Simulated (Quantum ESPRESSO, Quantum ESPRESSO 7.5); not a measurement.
# BaO, rock salt type, strained in the (001) plane, stepped through biaxial strain in the plane

Aim: how the results for BaO, rock salt type, strained in the (001) plane change with biaxial strain in the plane.

Program: Quantum ESPRESSO 7.5. Level of theory: plane-wave DFT, PBE, PseudoDojo norm-conserving pseudopotentials. Results are calculated unless marked as measured.

Report form: the programs' logs are mostly left out.

### 1. The structure

The structure is cubic, space group Fm-3m (No. 225). Conventional cell: a = 5.610 Å, b = 5.610 Å, c = 5.610 Å, α = 90.00°, β = 90.00°, γ = 90.00°. Nearest to Ba lie 6 O at 2.81 Å. O has 6 Ba at 2.81 Å nearest. Farther neighbours and most contacts between anions are not listed.

Set-up: The cubic cell is relaxed first; each member is held at its strain in the plane while the axis along [001] relaxes. pwcond (ikind = 0) gives the complex bands along [001] at three points across. Fixed occupations.

Members -2, -1, 0, 1 and 2 took the same steps and show in the table alone.

### 2. Variable-cell relaxation of the reference

The bulk crystal is relaxed in cell and atoms; the members are built on its lattice constants.

The input, ref.vc.in:

```
&control
  prefix = 'ref.vc'
  outdir = './out'
  pseudo_dir = './pseudo'
  nstep = 40
  forc_conv_thr = 0.001
  calculation = 'vc-relax'
/
&system
  ibrav = 0
  nat = 4
  ntyp = 2
  ecutwfc = 90
  ecutrho = 360
  occupations = 'fixed'
/
&electrons
  conv_thr = 1e-10
  mixing_beta = 0.6
  electron_maxstep = 120
/
&ions
/
&cell
  press_conv_thr = 0.2
/
ATOMIC_SPECIES
  Ba  137.3270  Ba.dojo-sr-pbe-0.4.1-standard.upf
  O   15.9990  O.dojo-sr-pbe-0.4.1-standard.upf
CELL_PARAMETERS angstrom
  3.96686904245653 0.00000000000000 0.00000000000000
  0.00000000000000 3.96686904245653 0.00000000000000
  0.00000000000000 0.00000000000000 5.61000000000000
ATOMIC_POSITIONS crystal
  Ba  0.000000000000 0.000000000000 0.000000000000
  O   0.500000000000 0.500000000000 0.000000000000
  Ba  0.500000000000 0.500000000000 0.500000000000
  O   0.000000000000 0.000000000000 0.500000000000
K_POINTS automatic
  6 6 6 0 0 0
```

Command:

```
$ OMP_NUM_THREADS=1 mpirun -n 4 pw.x -nk 4 -in ref.vc.in > ref.vc.out
```

It took 2.6 min on 4 MPI ranks of Arm Neoverse V1, shared host; peak memory 0.45 GiB.

Relaxation path:

| step | energy less that of the first step (eV) | largest force (eV/Å) | volume (Å³) |
| --- | --- | --- | --- |
| 1 | 0.0000 | 0.0000 | 88.28 |
| 2 | -0.0011 | 0.0000 | 87.97 |
| 3 | -0.0019 | 0.0000 | 87.51 |
| 4 | -0.0019 | 0.0000 | 87.38 |
| 5 | -0.0020 | 0.0000 | 87.38 |

| conventional cell, symmetrised | before | after | change |
| --- | --- | --- | --- |
| a (Å) | 5.610 | 5.591 | -0.3 % |
| b (Å) | 5.610 | 5.591 | -0.3 % |
| c (Å) | 5.610 | 5.591 | -0.3 % |
| volume (Å³/atom) | 22.07 | 21.84 | -1.0 % |

Final coordinates:

```xyz
4
Lattice="3.9533 0.0000 0.0000 0.0000 3.9533 0.0000 0.0000 0.0000 5.5909" Properties=species:S:1:pos:R:3 pbc="T T T"
Ba    0.0000    0.0000    0.0000
O     1.9767    1.9767    0.0000
Ba    1.9767    1.9767    2.7954
O     0.0000    0.0000    2.7954
```

 The last row is no step: it is a fresh SCF in the final cell with a new plane-wave basis, -0 meV from the row before.

Read from the output:

* free energy: -2434.3502 eV
* valence top, on the run's zero: 8.294 eV

### 3. Relaxing cell and ions, -4 %

What the set-up leaves free in this member is relaxed.

m0.relax.in, as its differences from the input of step 2:

```diff
@@ -1,3 +1,3 @@
 &control
-  prefix = 'ref.vc'
+  prefix = 'm0.relax'
   outdir = './out'
@@ -24,3 +24,4 @@
 &cell
-  press_conv_thr = 0.2
+  cell_dofree = 'z'
+  press_conv_thr = 0.3
 /
@@ -30,5 +31,5 @@
 CELL_PARAMETERS angstrom
-  3.96686904245653 0.00000000000000 0.00000000000000
-  0.00000000000000 3.96686904245653 0.00000000000000
-  0.00000000000000 0.00000000000000 5.61000000000000
+  3.79521215520000 0.00000000000000 0.00000000000000
+  0.00000000000000 3.79521215520000 0.00000000000000
+  0.00000000000000 0.00000000000000 5.59086671700000
 ATOMIC_POSITIONS crystal
```

Command:

```
$ OMP_NUM_THREADS=1 mpirun -n 4 pw.x -nk 4 -in m0.relax.in > m0.relax.out
```

Wall time 2.5 min (4 MPI ranks); peak memory 0.43 GiB; 10 min of CPU time.

Relaxation path:

| step | energy less that of the first step (eV) | largest force (eV/Å) | volume (Å³) |
| --- | --- | --- | --- |
| 1 | 0.0000 | 0.0000 | 80.53 |
| 2 | -0.0112 | 0.0000 | 81.06 |
| 3 | -0.0228 | 0.0000 | 81.85 |
| 4 | -0.0297 | 0.0000 | 82.99 |
| 5 | -0.0299 | 0.0000 | 83.17 |
| 6 | -0.0298 | 0.0000 | 83.17 |

| conventional cell, symmetrised | before | after | change |
| --- | --- | --- | --- |
| a (Å) | 3.795 | 3.795 | -0.0 % |
| b (Å) | 3.795 | 3.795 | -0.0 % |
| c (Å) | 5.591 | 5.774 | +3.3 % |
| volume (Å³/atom) | 20.13 | 20.79 | +3.3 % |

Final coordinates:

```xyz
4
Lattice="3.7952 0.0000 0.0000 0.0000 3.7952 0.0000 0.0000 0.0000 5.7742" Properties=species:S:1:pos:R:3 pbc="T T T"
Ba    0.0000    0.0000    0.0000
O     1.8976    1.8976    0.0000
Ba    1.8976    1.8976    2.8871
O     0.0000    0.0000    2.8871
```

 The last row is no step: it is a fresh SCF in the final cell with a new plane-wave basis, +0 meV from the row before.

This step gave:

- free energy: -2434.2127 eV
- valence top, on the run's zero: 9.142 eV

### 4. SCF with pw.x, -4 %

The self-consistent run of this member.

The input, m0.scf.in:

```
&control
  prefix = 'm0.scf'
  outdir = './out'
  pseudo_dir = './pseudo'
  calculation = 'scf'
  tprnfor = .true.
/
&system
  ibrav = 0
  nat = 4
  ntyp = 2
  ecutwfc = 72
  ecutrho = 288
  occupations = 'fixed'
  nbnd = 20
/
&electrons
  conv_thr = 1e-09
  mixing_beta = 0.6
  electron_maxstep = 120
/
ATOMIC_SPECIES
  Ba  137.3270  Ba.dojo-sr-pbe-0.4.1-standard.upf
  O   15.9990  O.dojo-sr-pbe-0.4.1-standard.upf
CELL_PARAMETERS angstrom
  3.79521215500000 0.00000000000000 0.00000000000000
  0.00000000000000 3.79521215500000 0.00000000000000
  0.00000000000000 0.00000000000000 5.77421466000000
ATOMIC_POSITIONS crystal
  Ba  0.000000000000 0.000000000000 0.000000000000
  O   0.500000000000 0.500000000000 0.000000000000
  Ba  0.500000000000 0.500000000000 0.500000000000
  O   0.000000000000 0.000000000000 0.500000000000
K_POINTS automatic
  6 6 6 0 0 0
```

Command:

```
$ OMP_NUM_THREADS=1 mpirun -n 4 pw.x -nk 4 -in m0.scf.in > m0.scf.out
```

Elapsed: 20 s, on 4 MPI ranks; peak memory 0.37 GiB.

Read from the output:

```
free energy                          : -2434.1947 eV
conduction bottom, on the run's zero : 10.87 eV
gap by band count                    : 1.725 eV
```

### 5. Complex band structure, -4 %

pwcond with ikind = 0 solves for the decaying states at each energy.

The input, m0.cbs.in:

```
&inputcond
  outdir = './out'
  prefixl = 'm0.scf'
  band_file = 'm0.cbs'
  ikind = 0
  ewind = 4.0
  epsproj = 1e-05
  nz1 = 7
  energy0 = 4.5
  denergy = -0.1
/
3
  0.00000000 0.00000000 1.00000000
  0.50000000 0.00000000 1.00000000
  0.50000000 0.50000000 1.00000000
56
```

Command:

```
$ OMP_NUM_THREADS=1 mpirun -n 4 pwcond.x -in m0.cbs.in > m0.cbs.out
```

It took 2 min on 4 MPI ranks; peak memory 0.23 GiB; 8.1 min of CPU time.

K across = (0, 0) in the cell's reciprocal vectors; values within 0.0025 1/Å of each other count once, columns are sorted by size at each energy, a dash where no further value was kept. Table of Im kz of the slowest decaying states by energy, zero at the highest filled level of the SCF mesh:

| energy (eV) | decay 1 (Å⁻¹) | decay 2 (Å⁻¹) | decay 3 (Å⁻¹) |
| --- | --- | --- | --- |
| -1.00 | 0.661 | 0.942 | 1.41 |
| -0.90 | 0.625 | 0.926 | 1.40 |
| -0.70 | 0.096 | 0.526 | 0.894 |
| -0.60 | 0.13 | 0.448 | 0.877 |
| -0.40 | 0.073 | 0.09 | 0.172 |
| -0.30 | 0.133 | 0.187 | 0.468 |
| -0.10 | 0.201 | 0.21 | 0.424 |
| 0.00 | 0.219 | 0.225 | 0.503 |
| 0.20 | 0.232 | 0.263 | 0.571 |
| 0.30 | 0.238 | 0.278 | 0.578 |
| 0.50 | 0.246 | 0.305 | 0.585 |
| 0.60 | 0.249 | 0.316 | 0.587 |
| 0.80 | 0.253 | 0.336 | 0.587 |
| 0.90 | 0.254 | 0.345 | 0.568 |
| 1.10 | 0.254 | 0.36 | 0.511 |
| 1.20 | 0.254 | 0.367 | 0.48 |
| 1.40 | 0.251 | 0.378 | 0.41 |
| 1.50 | 0.249 | 0.369 | 0.384 |
| 1.70 | 0.244 | 0.27 | 0.393 |
| 1.80 | 0.202 | 0.24 | 0.397 |
| 2.00 | 0.231 | 0.403 | 0.537 |
| 2.10 | 0.226 | 0.406 | 0.53 |
| 2.30 | 0.213 | 0.411 | 0.515 |
| 2.40 | 0.206 | 0.413 | 0.507 |
| 2.60 | 0.188 | 0.416 | 0.489 |
| 2.70 | 0.177 | 0.417 | 0.48 |
| 2.90 | 0.15 | 0.418 | 0.46 |
| 3.00 | 0.133 | 0.418 | 0.449 |
| 3.20 | 0.085 | 0.417 | 0.426 |
| 3.30 | 0.039 | 0.414 | 0.862 |
| 3.50 | 0.387 | 0.414 | 0.829 |
| 3.60 | 0.373 | 0.412 | 0.812 |
| 3.80 | 0.341 | 0.407 | 0.778 |
| 3.90 | 0.324 | 0.405 | 0.76 |
| 4.10 | 0.285 | 0.398 | 0.724 |
| 4.20 | 0.013 | 0.263 | 0.394 |
| 4.40 | 0.147 | 0.211 | 0.385 |
| 4.50 | 0.176 | 0.179 | 0.379 |

K across = (1/2, 0) in the cell's reciprocal vectors; values within 0.0025 1/Å of each other count once, columns are sorted by size at each energy, a dash where no further value was kept. The Im kz of the slowest decaying states by energy, zero at the highest filled level of the SCF mesh:

| energy (eV) | decay 1 (Å⁻¹) | decay 2 (Å⁻¹) | decay 3 (Å⁻¹) |
| --- | --- | --- | --- |
| -1.00 | 0.544 | 0.562 | 0.598 |
| -0.70 | 0.155 | 0.579 | 0.592 |
| -0.50 | 0.201 | 0.594 | 0.606 |
| -0.20 | 0.246 | 0.609 | 0.619 |
| 0.00 | 0.268 | 0.615 | 0.625 |
| 0.30 | 0.293 | 0.62 | 0.629 |
| 0.60 | 0.312 | 0.621 | 0.629 |
| 0.80 | 0.322 | 0.619 | 0.626 |
| 1.10 | 0.333 | 0.613 | 0.62 |
| 1.40 | 0.341 | 0.605 | 0.612 |
| 1.60 | 0.345 | 0.597 | 0.604 |
| 1.90 | 0.349 | 0.583 | 0.59 |
| 2.10 | 0.351 | 0.572 | 0.579 |
| 2.40 | 0.351 | 0.553 | 0.56 |
| 2.70 | 0.351 | 0.53 | 0.537 |
| 2.90 | 0.35 | 0.511 | 0.518 |
| 3.20 | 0.348 | 0.478 | 0.485 |
| 3.50 | 0.35 | 0.433 | 0.441 |
| 3.70 | 0.369 | 0.374 | 0.386 |
| 4.00 | 0.34 | 0.345 | 0.609 |
| 4.20 | 0.31 | 0.314 | 0.595 |
| 4.50 | 0.234 | 0.237 | 0.571 |

K across = (1/2, 1/2) in the cell's reciprocal vectors; values within 0.0025 1/Å of each other count once, columns are sorted by size at each energy, a dash where no further value was kept. Im kz of the slowest decaying states against energy, zero at the highest filled level of the SCF mesh:

| energy (eV) | decay 1 (Å⁻¹) | decay 2 (Å⁻¹) | decay 3 (Å⁻¹) |
| --- | --- | --- | --- |
| -1.00 | 0.659 | 1.84 | 2.04 |
| -0.90 | 0.632 | 1.83 | 2.03 |
| -0.70 | 0.568 | 1.82 | 2.02 |
| -0.60 | 0.062 | 0.529 | 1.81 |
| -0.40 | 0.16 | 0.425 | 1.79 |
| -0.30 | 0.187 | 0.343 | 1.78 |
| -0.10 | 0.191 | 0.228 | 1.76 |
| 0.00 | 0.244 | 0.274 | 1.75 |
| 0.20 | 0.27 | 0.312 | 0.431 |
| 0.30 | 0.281 | 0.317 | 0.515 |
| 0.50 | 0.299 | 0.313 | 0.629 |
| 0.60 | 0.306 | 0.671 | 1.70 |
| 0.80 | 0.287 | 0.32 | 0.738 |
| 0.90 | 0.275 | 0.326 | 0.765 |
| 1.10 | 0.245 | 0.336 | 0.812 |
| 1.20 | 0.226 | 0.34 | 0.833 |
| 1.40 | 0.181 | 0.347 | 0.868 |
| 1.50 | 0.151 | 0.35 | 0.884 |
| 1.70 | 0.051 | 0.355 | 0.912 |
| 1.80 | 0.357 | 0.925 | 1.58 |
| 2.00 | 0.36 | 0.947 | 1.56 |
| 2.10 | 0.361 | 0.958 | 1.55 |
| 2.30 | 0.362 | 0.977 | 1.53 |
| 2.40 | 0.363 | 0.986 | 1.52 |
| 2.60 | 0.362 | 1.00 | 1.50 |
| 2.70 | 0.361 | 1.01 | 1.49 |
| 2.90 | 0.359 | 1.02 | 1.47 |
| 3.00 | 0.358 | 1.03 | 1.46 |
| 3.20 | 0.354 | 1.04 | 1.43 |
| 3.30 | 0.352 | 1.05 | 1.42 |
| 3.50 | 0.346 | 1.06 | 1.40 |
| 3.60 | 0.343 | 1.06 | 1.39 |
| 3.80 | 0.336 | 1.07 | 1.36 |
| 3.90 | 0.331 | 1.07 | 1.35 |
| 4.10 | 0.322 | 1.08 | 1.33 |
| 4.20 | 0.316 | 1.08 | 1.32 |
| 4.40 | 0.304 | 1.09 | 1.29 |
| 4.50 | 0.297 | 1.09 | 1.28 |

### 6. Variable-cell relaxation, -3 %

The input, m1.relax.in:

```
&control
  prefix = 'm1.relax'
  outdir = './out'
  pseudo_dir = './pseudo'
  nstep = 40
  forc_conv_thr = 0.001
  calculation = 'vc-relax'
/
&system
  ibrav = 0
  nat = 4
  ntyp = 2
  ecutwfc = 90
  ecutrho = 360
  occupations = 'fixed'
/
&electrons
  conv_thr = 1e-10
  mixing_beta = 0.6
  electron_maxstep = 120
/
&ions
/
&cell
  cell_dofree = 'z'
  press_conv_thr = 0.3
/
ATOMIC_SPECIES
  Ba  137.3270  Ba.dojo-sr-pbe-0.4.1-standard.upf
  O   15.9990  O.dojo-sr-pbe-0.4.1-standard.upf
CELL_PARAMETERS angstrom
  3.83474561515000 0.00000000000000 0.00000000000000
  0.00000000000000 3.83474561515000 0.00000000000000
  0.00000000000000 0.00000000000000 5.59086671700000
ATOMIC_POSITIONS crystal
  Ba  0.000000000000 0.000000000000 0.000000000000
  O   0.500000000000 0.500000000000 0.000000000000
  Ba  0.500000000000 0.500000000000 0.500000000000
  O   0.000000000000 0.000000000000 0.500000000000
K_POINTS automatic
  6 6 6 0 0 0
```

Command:

```
$ OMP_NUM_THREADS=1 mpirun -n 4 pw.x -nk 4 -in m1.relax.in > m1.relax.out
```

Elapsed: 2.4 min, on 4 MPI ranks; peak memory 0.44 GiB; 9.6 min of CPU time.

The steps of the relaxation:

| step | energy less that of the first step (eV) | largest force (eV/Å) | volume (Å³) |
| --- | --- | --- | --- |
| 1 | 0.0000 | 0.0000 | 82.22 |
| 2 | -0.0061 | 0.0000 | 82.61 |
| 3 | -0.0126 | 0.0000 | 83.20 |
| 4 | -0.0165 | 0.0000 | 84.08 |
| 5 | -0.0165 | 0.0000 | 84.18 |
| 6 | -0.0165 | 0.0000 | 84.18 |

| conventional cell, symmetrised | before | after | change |
| --- | --- | --- | --- |
| a (Å) | 3.835 | 3.835 | -0.0 % |
| b (Å) | 3.835 | 3.835 | -0.0 % |
| c (Å) | 5.591 | 5.725 | +2.4 % |
| volume (Å³/atom) | 20.55 | 21.05 | +2.4 % |

The relaxed structure:

```xyz
4
Lattice="3.8347 0.0000 0.0000 0.0000 3.8347 0.0000 0.0000 0.0000 5.7247" Properties=species:S:1:pos:R:3 pbc="T T T"
Ba    0.0000    0.0000    0.0000
O     1.9174    1.9174    0.0000
Ba    1.9174    1.9174    2.8623
O     0.0000    0.0000    2.8623
```

 The last row is no step: it is a fresh SCF in the final cell with a new plane-wave basis, +0 meV from the row before.

This step gave:

| Property | Result |
| --- | --- |
| free energy | -2434.2764 eV |
| valence top, on the run's zero | 8.921 eV |

### 7. Self-consistent run, -3 %

The input, m1.scf.in:

```
&control
  prefix = 'm1.scf'
  outdir = './out'
  pseudo_dir = './pseudo'
  calculation = 'scf'
  tprnfor = .true.
/
&system
  ibrav = 0
  nat = 4
  ntyp = 2
  ecutwfc = 72
  ecutrho = 288
  occupations = 'fixed'
  nbnd = 20
/
&electrons
  conv_thr = 1e-09
  mixing_beta = 0.6
  electron_maxstep = 120
/
ATOMIC_SPECIES
  Ba  137.3270  Ba.dojo-sr-pbe-0.4.1-standard.upf
  O   15.9990  O.dojo-sr-pbe-0.4.1-standard.upf
CELL_PARAMETERS angstrom
  3.83474561500000 0.00000000000000 0.00000000000000
  0.00000000000000 3.83474561500000 0.00000000000000
  0.00000000000000 0.00000000000000 5.72466443400000
ATOMIC_POSITIONS crystal
  Ba  0.000000000000 0.000000000000 0.000000000000
  O   0.500000000000 0.500000000000 0.000000000000
  Ba  0.500000000000 0.500000000000 0.500000000000
  O   0.000000000000 0.000000000000 0.500000000000
K_POINTS automatic
  6 6 6 0 0 0
```

Command:

```
$ OMP_NUM_THREADS=1 mpirun -n 4 pw.x -nk 4 -in m1.scf.in > m1.scf.out
```

Wall time 23 s (4 MPI ranks); peak memory 0.37 GiB.

This step gave:

```
free energy                          : -2434.2583 eV
conduction bottom, on the run's zero : 10.74 eV
gap by band count                    : 1.823 eV
```

### 8. Complex bands with pwcond.x, -3 %

m1.cbs.in, as its differences from the input of step 5:

```diff
@@ -2,4 +2,4 @@
   outdir = './out'
-  prefixl = 'm0.scf'
-  band_file = 'm0.cbs'
+  prefixl = 'm1.scf'
+  band_file = 'm1.cbs'
   ikind = 0
```

Command:

```
$ OMP_NUM_THREADS=1 mpirun -n 4 pwcond.x -in m1.cbs.in > m1.cbs.out
```

Wall time 2.1 min (4 MPI ranks); peak memory 0.23 GiB.

K across = (0, 0) in the cell's reciprocal vectors; values within 0.0025 1/Å of each other count once, columns are sorted by size at each energy, a dash where no further value was kept. The Im kz of the slowest decaying states by energy, zero at the highest filled level of the SCF mesh:

| energy (eV) | decay 1 (Å⁻¹) | decay 2 (Å⁻¹) | decay 3 (Å⁻¹) |
| --- | --- | --- | --- |
| -1.00 | 0.66 | 0.947 | 1.39 |
| -0.80 | 0.586 | 0.915 | 1.36 |
| -0.60 | 0.075 | 0.47 | 0.883 |
| -0.40 | 0.143 | 0.195 | 0.85 |
| -0.20 | 0.119 | 0.166 | 0.18 |
| -0.10 | 0.16 | 0.193 | 0.362 |
| 0.00 | 0.19 | 0.204 | 0.458 |
| 0.10 | 0.213 | 0.521 | 0.545 |
| 0.30 | 0.228 | 0.253 | 0.558 |
| 0.50 | 0.239 | 0.283 | 0.569 |
| 0.70 | 0.247 | 0.307 | 0.573 |
| 0.90 | 0.251 | 0.327 | 0.573 |
| 1.10 | 0.254 | 0.344 | 0.524 |
| 1.30 | 0.254 | 0.358 | 0.461 |
| 1.50 | 0.252 | 0.37 | 0.388 |
| 1.70 | 0.248 | 0.297 | 0.38 |
| 1.80 | 0.237 | 0.245 | 0.384 |
| 2.00 | 0.238 | 0.392 | 0.529 |
| 2.20 | 0.228 | 0.398 | 0.516 |
| 2.40 | 0.216 | 0.402 | 0.5 |
| 2.60 | 0.199 | 0.406 | 0.483 |
| 2.80 | 0.179 | 0.408 | 0.464 |
| 3.00 | 0.151 | 0.409 | 0.444 |
| 3.20 | 0.111 | 0.409 | 0.421 |
| 3.40 | 0.01 | 0.396 | 0.407 |
| 3.60 | 0.369 | 0.404 | 0.77 |
| 3.70 | 0.353 | 0.403 | 0.752 |
| 3.90 | 0.32 | 0.398 | 0.716 |
| 4.10 | 0.282 | 0.392 | 0.68 |
| 4.30 | 0.235 | 0.384 | 0.643 |
| 4.50 | 0.127 | 0.176 | 0.374 |

### 9. Variable-cell relaxation, 3 %

The input, m7.relax.in:

```
&control
  prefix = 'm7.relax'
  outdir = './out'
  pseudo_dir = './pseudo'
  nstep = 40
  forc_conv_thr = 0.001
  calculation = 'vc-relax'
/
&system
  ibrav = 0
  nat = 4
  ntyp = 2
  ecutwfc = 90
  ecutrho = 360
  occupations = 'fixed'
/
&electrons
  conv_thr = 1e-10
  mixing_beta = 0.6
  electron_maxstep = 120
/
&ions
/
&cell
  cell_dofree = 'z'
  press_conv_thr = 0.3
/
ATOMIC_SPECIES
  Ba  137.3270  Ba.dojo-sr-pbe-0.4.1-standard.upf
  O   15.9990  O.dojo-sr-pbe-0.4.1-standard.upf
CELL_PARAMETERS angstrom
  4.07194637485000 0.00000000000000 0.00000000000000
  0.00000000000000 4.07194637485000 0.00000000000000
  0.00000000000000 0.00000000000000 5.59086671700000
ATOMIC_POSITIONS crystal
  Ba  0.000000000000 0.000000000000 0.000000000000
  O   0.500000000000 0.500000000000 0.000000000000
  Ba  0.500000000000 0.500000000000 0.500000000000
  O   0.000000000000 0.000000000000 0.500000000000
K_POINTS automatic
  6 6 6 0 0 0
```

Command:

```
$ OMP_NUM_THREADS=1 mpirun -n 4 pw.x -nk 4 -in m7.relax.in > m7.relax.out
```

Run time: 2.7 min. Hardware: 4 MPI ranks; peak memory 0.46 GiB.

The steps of the relaxation:

| step | energy less that of the first step (eV) | largest force (eV/Å) | volume (Å³) |
| --- | --- | --- | --- |
| 1 | 0.0000 | 0.0000 | 92.70 |
| 2 | -0.0051 | 0.0000 | 92.32 |
| 3 | -0.0096 | 0.0000 | 91.91 |
| 4 | -0.0136 | 0.0000 | 91.28 |
| 5 | -0.0144 | 0.0000 | 90.83 |
| 6 | -0.0144 | 0.0000 | 90.86 |
| 7 | -0.0144 | 0.0000 | 90.86 |

| conventional cell, symmetrised | before | after | change |
| --- | --- | --- | --- |
| a (Å) | 4.072 | 4.072 | +0.0 % |
| b (Å) | 4.072 | 4.072 | +0.0 % |
| c (Å) | 5.591 | 5.480 | -2.0 % |
| volume (Å³/atom) | 23.18 | 22.72 | -2.0 % |

The relaxed structure:

```xyz
4
Lattice="4.0719 0.0000 0.0000 0.0000 4.0719 0.0000 0.0000 0.0000 5.4799" Properties=species:S:1:pos:R:3 pbc="T T T"
Ba    0.0000    0.0000    0.0000
O     2.0360    2.0360    0.0000
Ba    2.0360    2.0360    2.7399
O     0.0000    0.0000    2.7399
```

 The last row is no step: it is a fresh SCF in the final cell with a new plane-wave basis, +0 meV from the row before.

Numbers from this step:

* free energy: -2434.2940 eV
* valence top, on the run's zero: 7.982 eV

### 10. Self-consistent run, 3 %

The input, m7.scf.in:

```
&control
  prefix = 'm7.scf'
  outdir = './out'
  pseudo_dir = './pseudo'
  calculation = 'scf'
  tprnfor = .true.
/
&system
  ibrav = 0
  nat = 4
  ntyp = 2
  ecutwfc = 72
  ecutrho = 288
  occupations = 'fixed'
  nbnd = 20
/
&electrons
  conv_thr = 1e-09
  mixing_beta = 0.6
  electron_maxstep = 120
/
ATOMIC_SPECIES
  Ba  137.3270  Ba.dojo-sr-pbe-0.4.1-standard.upf
  O   15.9990  O.dojo-sr-pbe-0.4.1-standard.upf
CELL_PARAMETERS angstrom
  4.07194637500000 0.00000000000000 0.00000000000000
  0.00000000000000 4.07194637500000 0.00000000000000
  0.00000000000000 0.00000000000000 5.47986181800000
ATOMIC_POSITIONS crystal
  Ba  0.000000000000 0.000000000000 0.000000000000
  O   0.500000000000 0.500000000000 0.000000000000
  Ba  0.500000000000 0.500000000000 0.500000000000
  O   0.000000000000 0.000000000000 0.500000000000
K_POINTS automatic
  6 6 6 0 0 0
```

Command:

```
$ OMP_NUM_THREADS=1 mpirun -n 4 pw.x -nk 4 -in m7.scf.in > m7.scf.out
```

Run time: 29 s. Hardware: 4 MPI ranks; peak memory 0.39 GiB.

This step gave:

| Item | Value |
| --- | --- |
| free energy | -2434.2757 eV |
| conduction bottom, on the run's zero | 9.904 eV |
| gap by band count | 1.921 eV |

### 11. Complex bands with pwcond.x, 3 %

m7.cbs.in, as its differences from the input of step 8:

```diff
@@ -2,4 +2,4 @@
   outdir = './out'
-  prefixl = 'm1.scf'
-  band_file = 'm1.cbs'
+  prefixl = 'm7.scf'
+  band_file = 'm7.cbs'
   ikind = 0
```

Command:

```
$ OMP_NUM_THREADS=1 mpirun -n 4 pwcond.x -in m7.cbs.in > m7.cbs.out
```

Wall time 2.5 min (4 MPI ranks); peak memory 0.25 GiB; 9.9 min of CPU time.

K across = (0, 0) in the cell's reciprocal vectors; values within 0.0025 1/Å of each other count once, columns are sorted by size at each energy, a dash where no further value was kept. Im kz of the slowest decaying states against energy, zero at the highest filled level of the SCF mesh:

| energy (eV) | decay 1 (Å⁻¹) | decay 2 (Å⁻¹) | decay 3 (Å⁻¹) |
| --- | --- | --- | --- |
| -1.00 | 0.559 | 0.928 | 1.21 |
| -0.70 | 0.412 | 0.88 | 1.17 |
| -0.50 | 0.108 | 0.847 | 1.14 |
| -0.20 | 0.06 | 0.225 | 0.377 |
| 0.00 | 0.13 | 0.412 | 0.451 |
| 0.30 | 0.163 | 0.182 | 0.477 |
| 0.60 | 0.212 | 0.225 | 0.498 |
| 0.80 | 0.226 | 0.253 | 0.503 |
| 1.10 | 0.239 | 0.286 | 0.499 |
| 1.40 | 0.246 | 0.311 | 0.399 |
| 1.60 | 0.247 | 0.314 | 0.324 |
| 1.90 | 0.082 | 0.242 | 0.34 |
| 2.10 | 0.234 | 0.348 | 0.466 |
| 2.40 | 0.212 | 0.358 | 0.445 |
| 2.70 | 0.171 | 0.364 | 0.42 |
| 2.90 | 0.119 | 0.367 | 0.4 |
| 3.20 | 0.365 | 0.369 | 0.56 |
| 3.50 | 0.324 | 0.367 | 0.511 |
| 3.70 | 0.291 | 0.365 | 0.483 |
| 4.00 | 0.229 | 0.358 | 0.446 |
| 4.20 | 0.172 | 0.352 | 0.426 |
| 4.50 | 0.339 | 0.398 | 0.787 |

(Continued in part 2 of 2.)

[Logs are printed without paths, hosts, clocks, repeated set-up lines and the standing remarks that a program may print on its own settings, such as how far it seeks lower states.]

[Hosts, paths, dates, database ids (printed as entryN), source tags and the programs' standing remarks are cut or masked in the printed files.]

[Maps of the electrostatic potential energy from the unnamed code leave out the sawtooth potential of an applied field or a dipole correction, so their vacuum need not be flat; planar profiles and work functions include it.]
